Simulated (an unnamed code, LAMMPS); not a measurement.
# Rapidly quenched Cu37Al22Si42 (at. %) (79 atoms): a short ab initio trajectory, part 3 of 3

Aim: follow rapidly quenched Cu37Al22Si42 (at. %) (79 atoms) for a short time with forces from DFT, then look at structure and electrons in the last frame.

unnamed code; Kohn-Sham DFT, PBE, PAW (set soft_2), plane waves.

The cell: 29 Cu, 17 Al and 33 Si. The quench rate of 50 K/ps is orders of magnitude faster than experiment. The network of bonds at the start is that of the classical potential that made the cell. Sampling is at Γ alone, for a cell whose shortest periodic width is 11 Å.

So far. Step 4 (Dynamics started at 400 K): Over the second half of 340 fs the temperature averages 792 K with swings of 34 K r.m.s. The conserved energy stays within 0.059 meV/atom, peak to peak. From first frame to last Cu has the largest mean square displacement, 1.2 Å² at the end; the farthest move is 2.44 Å. The mean temperature of 792 K lies well off the 400 K of the input: without a thermostat, the energy that the start releases heats the cell.

## Step 6: Single point at the last frame

The last frame is solved once more, with the analyses that the dynamics left out.

input.yaml

```yaml
crystal:
  lattice:
    - [10.86632, 0.0, 0.0]
    - [0.0, 10.86632, 0.0]
    - [0.0, 0.0, 10.86632]
  atoms:
    - { symbol: Cu, position: [0.34929, 0.65461, 0.48646] }
    - { symbol: Cu, position: [0.65665, 0.03063, 0.68288] }
    - { symbol: Cu, position: [0.15411, 0.55839, 0.57904] }
    - { symbol: Cu, position: [0.67037, 0.19707, 0.82094] }
    - { symbol: Cu, position: [0.57105, 0.43587, 0.66837] }
    - { symbol: Cu, position: [0.89111, 0.38132, 0.85011] }
    - { symbol: Cu, position: [0.30152, 0.78648, 0.68153] }
    - { symbol: Cu, position: [0.21111, 0.04542, 0.6644] }
    - { symbol: Cu, position: [0.0437, 0.21161, 0.74094] }
    - { symbol: Cu, position: [0.42466, 0.90939, 0.26748] }
    - { symbol: Cu, position: [0.44747, 0.25936, 0.12969] }
    - { symbol: Cu, position: [0.23787, 0.33336, 0.4708] }
    - { symbol: Cu, position: [0.0215, 0.33916, 0.36778] }
    - { symbol: Cu, position: [0.08006, 0.91342, 0.32813] }
    - { symbol: Cu, position: [0.96785, 0.11028, 0.35755] }
    - { symbol: Cu, position: [0.74402, 0.89096, 0.05703] }
    - { symbol: Cu, position: [0.88688, 0.27749, 0.17438] }
    - { symbol: Cu, position: [0.64279, 0.52689, 0.4779] }
    - { symbol: Cu, position: [0.27426, 0.76908, 0.31543] }
    - { symbol: Cu, position: [0.06185, 0.49399, 0.98189] }
    - { symbol: Cu, position: [0.67385, 0.94181, 0.25024] }
    - { symbol: Cu, position: [0.95689, 0.99068, 0.97424] }
    - { symbol: Cu, position: [0.24323, 0.28835, 0.00349] }
    - { symbol: Cu, position: [0.6917, 0.63811, 0.0382] }
    - { symbol: Cu, position: [0.24449, 0.40029, 0.22388] }
    - { symbol: Cu, position: [0.54464, 0.49465, 0.10925] }
    - { symbol: Cu, position: [0.01763, 0.48058, 0.18959] }
    - { symbol: Cu, position: [0.38939, 0.11585, 0.50183] }
    - { symbol: Cu, position: [0.32298, 0.88078, 0.02332] }
    - { symbol: Al, position: [0.12961, 0.78704, 0.53735] }
    - { symbol: Al, position: [0.90034, 0.67257, 0.5096] }
    - { symbol: Al, position: [0.80664, 0.87908, 0.40704] }
    - { symbol: Al, position: [0.90099, 0.98887, 0.18944] }
    - { symbol: Al, position: [0.62541, 0.38234, 0.91391] }
    - { symbol: Al, position: [0.84023, 0.48344, 0.32238] }
    - { symbol: Al, position: [0.99613, 0.70926, 0.26103] }
    - { symbol: Al, position: [0.662, 0.67066, 0.27225] }
    - { symbol: Al, position: [0.83414, 0.05484, 0.81787] }
    - { symbol: Al, position: [0.62708, 0.13945, 0.05821] }
    - { symbol: Al, position: [0.64801, 0.17874, 0.47881] }
    - { symbol: Al, position: [0.83742, 0.82765, 0.69477] }
    - { symbol: Al, position: [0.91297, 0.70899, 0.02176] }
    - { symbol: Al, position: [0.80803, 0.46651, 0.07147] }
    - { symbol: Al, position: [0.81768, 0.25818, 0.65221] }
    - { symbol: Al, position: [0.03457, 0.68126, 0.76758] }
    - { symbol: Al, position: [0.80102, 0.58956, 0.82843] }
    - { symbol: Si, position: [0.28362, 0.26244, 0.79073] }
    - { symbol: Si, position: [0.24594, 0.00875, 0.22549] }
    - { symbol: Si, position: [0.38268, 0.10382, 0.95117] }
    - { symbol: Si, position: [0.09793, 0.23147, 0.20661] }
    - { symbol: Si, position: [0.46539, 0.14427, 0.73223] }
    - { symbol: Si, position: [0.86293, 0.05499, 0.53938] }
    - { symbol: Si, position: [0.02974, 0.24497, 0.96447] }
    - { symbol: Si, position: [0.11503, 0.84377, 0.95277] }
    - { symbol: Si, position: [0.64518, 0.72833, 0.54237] }
    - { symbol: Si, position: [0.03667, 0.19267, 0.54052] }
    - { symbol: Si, position: [0.3818, 0.63891, 0.17858] }
    - { symbol: Si, position: [0.34895, 0.19293, 0.30712] }
    - { symbol: Si, position: [0.2711, 0.5768, 0.83477] }
    - { symbol: Si, position: [0.49424, 0.51523, 0.33576] }
    - { symbol: Si, position: [0.47227, 0.33091, 0.47289] }
    - { symbol: Si, position: [0.33415, 0.44172, 0.64247] }
    - { symbol: Si, position: [0.18713, 0.03256, 0.44866] }
    - { symbol: Si, position: [0.56284, 0.93126, 0.45366] }
    - { symbol: Si, position: [0.42681, 0.6747, 0.97539] }
    - { symbol: Si, position: [0.35226, 0.87346, 0.47565] }
    - { symbol: Si, position: [0.03794, 0.91745, 0.75923] }
    - { symbol: Si, position: [0.3986, 0.42155, 0.96607] }
    - { symbol: Si, position: [0.18144, 0.62396, 0.11814] }
    - { symbol: Si, position: [0.64484, 0.86072, 0.85646] }
    - { symbol: Si, position: [0.16093, 0.06044, 0.04768] }
    - { symbol: Si, position: [0.89783, 0.43395, 0.53694] }
    - { symbol: Si, position: [0.74323, 0.15384, 0.27257] }
    - { symbol: Si, position: [0.10297, 0.43721, 0.74457] }
    - { symbol: Si, position: [0.471, 0.93416, 0.73385] }
    - { symbol: Si, position: [0.5856, 0.6544, 0.76745] }
    - { symbol: Si, position: [0.64014, 0.34434, 0.21996] }
    - { symbol: Si, position: [0.53322, 0.90807, 0.06478] }
    - { symbol: Si, position: [0.13036, 0.55211, 0.36075] }
kpoints:
  mp_grid: { grid: [1, 1, 1] }
hamiltonian:
  xc: pbe
scf:
  occupations: { method: gaussian, width: 0.05 }
output:
  forces: true
  stress: true
  populations: true
  dos:
    method: { smearing: { sigma: 0.15 } }
    de: 0.1
    projected: { site_lists: { Al: [Al], Cu: [Cu], Si: [Si] } }
  eigenvalues: true
  write_density: true
  write_potential: true
  volumetric_format: npy
  elf: true
```

Started as:

```sh
$ dft run input.yaml --threads 4 --pin off --max-ram 8192MiB --backend cpu --events-out ev --progress --plain --runs-dir out
```

Numbers of over 12 decimals in the logs are rounded to 6 here.

The program printed:

```text
[...]
Crystal: 79 atoms, lattice volume = 1283.061 Å³
Basis set: ecut = 420 eV, 25173 PW (Γ), exchange–correlation on 150×150×150 points (8 copies of the dense FFT grid, shifted against one another)
Bands: 446, of which v1, the nominal top of the filled ones, is band 367 counted from 1 (366 counted from 0)
Symmetry: 1 space group operations
[...]
k-points: 1
[...]
SCF iter   1: F=—  HF=-222226.401439 eV  |F-HF|=—  |Δ(HF+E_count)|=         —  Δρ=5.91e-3  dr2=1.07e0  ethr=1.77e-3  ⟨swp⟩=6.0  Hψ=1781  notcnv=0  defer=14
[...]
SCF iter  10: F=-222226.190520 eV  HF=-222226.190520 eV  |F-HF|=6.34e-9  |Δ(HF+E_count)|=   2.18e-7  Δρ=1.95e-6  dr2=5.68e-8  ethr=1.36e-11  ⟨swp⟩=13.0  Hψ=3522  notcnv=0
SCF 1 converged in 10 iterations: F = -222226.190520 eV  dr2 = 5.68e-8
[...]
SCF converged after 10 iterations
Free energy (F): -222226.190520 eV
[...]
Internal energy: -222226.174803 eV  (E = F + TS)
E sigma→0 (E₀):  -222226.182661 eV
Entropy (-TS):   -0.015717 eV (-0.199 meV/atom)
Fermi energy:    9.794333 eV
[...]
--- Forces (eV/Å), atoms counted from 1 ---
  atom   1  Cu     0.29690504    -0.95966396     0.35729795
  atom   2  Cu     0.34283792    -0.66893941    -1.07896985
  atom   3  Cu    -0.35762480     0.21992093    -0.44820476
  atom   4  Cu    -0.36022596     0.46691791     0.08382644
  atom   5  Cu    -0.30027841    -0.12395252     0.39265457
  atom   6  Cu    -0.06228746    -0.25228296    -0.04979708
  atom   7  Cu     0.53135646     0.04020080     0.47254383
  atom   8  Cu    -0.16050656     0.14761459     0.63063658
  atom   9  Cu     0.39118115     0.13672937     1.28075373
  atom  10  Cu     1.62101674     0.05359410    -0.89160987
  atom  11  Cu    -0.20346019     0.39396676    -0.13012877
  atom  12  Cu     0.20869569     0.00462954    -0.15931684
  atom  13  Cu    -0.13390103     0.36294291     1.12020202
  atom  14  Cu    -1.06507709    -0.96734428    -0.38652194
[...]
atom  78  Si    -0.28866561     0.41339858    -0.24059552
  atom  79  Si     0.75994287    -0.06191041     0.51360428
  max |Σ_I F_I| component: 1.67e-5 eV/Å
--- Stress (GPa, compression-positive) ---
       -2.003819      -0.731529       0.796182
       -0.731529      -1.752487       0.265705
        0.796182       0.265705      -0.182121
  P = ⅓ Tr σ = -1.3128 GPa (-13.128 kbar)
--- Band table (eV) ---
[...]
--- Löwdin populations: 79 sites ---
  site symbol       q [e]
     0     Cu     18.5435
     1     Cu     18.3331
     2     Cu     18.3699
[...]
78     Si      4.4659
  spilling = 0.008057 (of n_electrons = 734.000000)
```

The job ended after 23 s (4 threads of Arm Neoverse V2, shared host; peak memory 1.9 GiB; 88 s of CPU time).

Read from the output:

```yaml
free_energy: -222226.1905 eV
free_energy_per_atom: -2812.9898 eV/atom
scf_cycles: 10
pressure: -1.313 GPa
r_m_s_force_component: 0.5787 eV/Å
longest_force: 2.332 eV/Å
fermi_energy: 9.794 eV
levels_partly_filled_by_over_2_per_cent: 2
spilling_of_the_projection: 0.008057
```

Length of the force by element:

| element | coordination | atoms | mean length of the force (eV/Å) | spread | least | most |
| --- | --- | --- | --- | --- | --- | --- |
| Al | all | 17 | 0.684 | 0.161 | 0.393 | 1.06 |
| Cu | all | 29 | 0.917 | 0.584 | 0.163 | 2.33 |
| Si | all | 33 | 0.963 | 0.429 | 0.272 | 1.84 |

Löwdin charges by element (they lack the spilled electrons, 0.075 e an atom on average):

| element | coordination | atoms | mean charge (e) | spread | least | most |
| --- | --- | --- | --- | --- | --- | --- |
| Al | all | 17 | -0.149 | 0.134 | -0.389 | 0.0962 |
| Cu | all | 29 | 0.585 | 0.05 | 0.457 | 0.667 |
| Si | all | 33 | -0.259 | 0.106 | -0.481 | -0.0747 |

Density of states as counts of states in windows of 1 eV (from the Fermi level), total and the larger projections:

| from (eV) | to (eV) | total | Cu d | Si p | Al p | Si s | Cu s | Al s |
| --- | --- | --- | --- | --- | --- | --- | --- | --- |
| -18 | -13 | 0.0 | 0.0 | 0.0 | 0.0 | 0.0 | 0.0 | 0.0 |
| -13 | -12 | 1.7 | 0.0 | 0.1 | 0.0 | 0.9 | 0.5 | 0.1 |
| -12 | -11 | 5.6 | 0.1 | 0.9 | 0.3 | 3.2 | 0.8 | 0.2 |
| -11 | -10 | 12.3 | 0.2 | 2.2 | 1.3 | 6.2 | 1.6 | 0.8 |
| -10 | -9 | 12.2 | 0.4 | 2.6 | 1.3 | 5.8 | 1.2 | 0.9 |
| -9 | -8 | 16.7 | 0.8 | 4.1 | 2.0 | 6.4 | 1.7 | 1.6 |
| -8 | -7 | 15.1 | 1.4 | 3.7 | 1.8 | 5.5 | 1.2 | 1.5 |
| -7 | -6 | 19.0 | 3.2 | 5.6 | 2.1 | 4.5 | 1.4 | 2.1 |
| -6 | -5 | 36.5 | 12.3 | 12.1 | 3.5 | 2.7 | 2.7 | 2.8 |
| -5 | -4 | 92.7 | 66.3 | 14.9 | 4.9 | 1.8 | 2.5 | 1.8 |
| -4 | -3 | 150.2 | 127.5 | 11.4 | 5.1 | 2.1 | 1.9 | 1.4 |
| -3 | -2 | 82.5 | 58.9 | 11.1 | 4.9 | 2.7 | 2.0 | 1.9 |
| -2 | -1 | 26.4 | 6.8 | 10.3 | 3.5 | 2.2 | 1.4 | 1.3 |
| -1 | 0 | 30.7 | 4.0 | 13.8 | 4.6 | 3.3 | 1.7 | 1.6 |
| 0 | 1 | 30.7 | 2.5 | 12.7 | 5.4 | 3.0 | 2.0 | 2.3 |
| 1 | 2 | 35.6 | 1.8 | 14.0 | 6.7 | 2.9 | 3.1 | 2.3 |
| 2 | 3 | 37.8 | 1.3 | 12.4 | 7.3 | 2.4 | 4.2 | 2.6 |
| 3 | 4 | 33.5 | 0.8 | 10.1 | 6.3 | 1.9 | 3.8 | 1.8 |

The stored curve holds about 502 of the 734 electrons; the rest, give or take the few that broadening carries across the Fermi level, lie in deeper levels below its range.

The levels nearest the highest filled one (over half full), pooled over k-points and spins:

| level less the highest filled one (eV) | occupation |
| --- | --- |
| -0.294 | 2 |
| -0.229 | 2 |
| -0.167 | 2 |
| -0.0823 | 2 |
| -0.0416 | 2.00 |
| 0 | 1.90 |
| 0.115 | 0.107 |
| 0.182 | 0 |
| 0.230 | 0 |
| 0.319 | 0 |
| 0.410 | 0 |
| 0.503 | 0 |

ELF in the bc plane at fractional x = 0.657, with atoms of Cu and Al and Si within 0.2 Å of it. It is the smooth field of the valence electrons, not physical close to the nuclei.

Ten even steps from '0' (0.06) to '9' (0.84), each cell a mean:
```
1257999877523564211111013566542
0135544468400143222111125788863
1122111137510143223433357555563
2221147424765543357876689644464
2221157412566533479987788745774
1112122112332222479987765555642
4521221122211111257777642112211
8941122222111111123467753101112
3421233322111111111368986410111
1112455432111122212577667631111
3346644653212211112685545864333
5565100364211113531487447986666
6553011154211114862278778777777
5334322343100112321256654457887
3226999631100111113456532235676
2247998644443222346654664222222
1258887778888632245201276321222
1268767898667741134123177411585
1257777885445742125532575311353
1257876675347742125788753221111
2357776655677632223333322223322
4542124543455432221111112222233
4640003542245543212442112222223
3553358754456654211331012222223
```
Columns run along b (10.9 Å), rows up along c (10.9 Å). Atoms in or near the plane, at fractional coordinates: Cu at (0.03, 0.68), Cu at (0.20, 0.82), Cu at (0.53, 0.48), Cu at (0.94, 0.25), Al at (0.67, 0.27), Al at (0.18, 0.48), Si at (0.73, 0.54), Si at (0.86, 0.86), Si at (0.34, 0.22).

Valence density in the bc plane at fractional x = 0.657, with atoms of Cu and Al and Si within 0.2 Å of it. It is the smooth field of the valence electrons, not physical close to the nuclei.

Ten steps, logarithmic in the rise over the least value, from '_' (0 e/Å³) to '@' (46 e/Å³), each cell a mean:
```
____________________________________..::::..__________..______
____________________________________________________......____
________..----::....__________________________________________
________--##%%**::..____________________________..____________
______..--##@@##::____________________......____....____..____
::::......--==--..__________________........________________..
####++::__________________________________________________..--
@@@@##::__________________....____________________________..==
****==..____________________________________..______________::
......____________________________________..__________________
______________________________..::::......____________________
____________________________::**##**--......____....__________
____________________________--##@@%%--............____________
____________________________..==**++::________________________
________________________________....__________________________
________________________________________________________......
..____________________________________________________..==++--
--..__________......____..____________________________--##@@##
::____________......______..__________________________::**%%**
________________....____....__________________________..::--::
________________________________________________________..____
____________________________________::----::__________......__
__________________________________..==**##==..______........__
__________________________________..--****--..________....____
```
Columns run along b (10.9 Å), rows up along c (10.9 Å). Atoms in or near the plane, at fractional coordinates: Cu at (0.03, 0.68), Cu at (0.20, 0.82), Cu at (0.53, 0.48), Cu at (0.94, 0.25), Al at (0.67, 0.27), Al at (0.18, 0.48), Si at (0.73, 0.54), Si at (0.86, 0.86), Si at (0.34, 0.22).

Mean Löwdin charges: Al -0.15, Cu +0.59, Si -0.26 e (they miss 0.81 % of the electrons, so they add up to more than the cell's charge). Within 0.4 eV of the Fermi level the largest share is Si p (47 % of the projected weight).

A closer look about Cu19, which bears the longest force: 13 atoms, nearest first, numbered in the order of the input, with positions taken from that point.

| atom | x | y | z | distance (Å) | Löwdin charge (e) | Fx | Fy | Fz (eV/Å) |
| --- | --- | --- | --- | --- | --- | --- | --- | --- |
| Cu19 | 0.00 | 0.00 | 0.00 | 0.00 | 0.55 | -1.85 | -0.89 | -1.11 |
| Si66 | 0.85 | 1.13 | 1.74 | 2.24 | -0.35 | 0.80 | 0.58 | 0.94 |
| Cu10 | 1.63 | 1.52 | -0.52 | 2.29 | 0.55 | 1.62 | 0.05 | -0.89 |
| Si57 | 1.17 | -1.41 | -1.49 | 2.36 | -0.17 | 0.75 | -0.18 | 1.03 |
| Cu1 | 0.82 | -1.24 | 1.86 | 2.38 | 0.46 | 0.30 | -0.96 | 0.36 |
| Cu14 | -2.11 | 1.57 | 0.14 | 2.63 | 0.60 | -1.07 | -0.97 | -0.39 |
| Si48 | -0.31 | 2.60 | -0.98 | 2.80 | -0.26 | 0.47 | -0.26 | 1.29 |
| Si69 | -1.01 | -1.58 | -2.14 | 2.85 | -0.17 | -0.93 | -0.01 | 0.00 |
| Si79 | -1.56 | -2.36 | 0.49 | 2.87 | -0.47 | 0.76 | -0.06 | 0.51 |
| Al30 | -1.57 | 0.20 | 2.41 | 2.89 | -0.26 | -0.41 | 0.34 | -0.48 |
| Al36 | -3.02 | -0.65 | -0.59 | 3.15 | -0.18 | -0.51 | 0.49 | -0.05 |
| Si63 | -0.95 | 2.86 | 1.45 | 3.35 | -0.30 | 0.36 | 0.79 | 0.65 |
| Cu29 | 0.53 | 1.21 | -3.17 | 3.44 | 0.65 | 0.04 | 0.10 | -0.18 |

## Step 7: Outcome

| Item | Value |
| --- | --- |
| mean temperature, second half | 792.1 K |
| temperature swing, second half | 34.25 K |
| slope of the conserved energy against time, by least squares | -0.0618 meV/atom/ps |
| free energy per atom | -2812.9898 eV/atom |
| pressure | -1.313 GPa |
| r.m.s. force component | 0.5787 eV/Å |
| wall time of the 3 DFT runs | 27 min |

In words: Over the second half of 340 fs the temperature averages 792 K with swings of 34 K r.m.s. The conserved energy stays within 0.059 meV/atom, peak to peak. The mean temperature of 792 K lies well off the 400 K of the input: without a thermostat, the energy that the start releases heats the cell. The run spans 0.34 ps, too short for its means to be equilibrium values. Counting bands leaves a spacing of only 0.11 eV (at Γ alone), which the smearing bridges: 2 levels are partly filled by over 2 %, so a gap, if any, is small at this level.

What to keep in mind: The pressure of a single frame lacks the kinetic term, about 0.67 GPa here.

[Logs are printed without paths, hosts, clocks, repeated set-up lines and the standing remarks that a program may print on its own settings, such as how far it seeks lower states.]

[Hosts, paths, dates, database ids (printed as entryN), source tags and the programs' standing remarks are cut or masked in the printed files.]
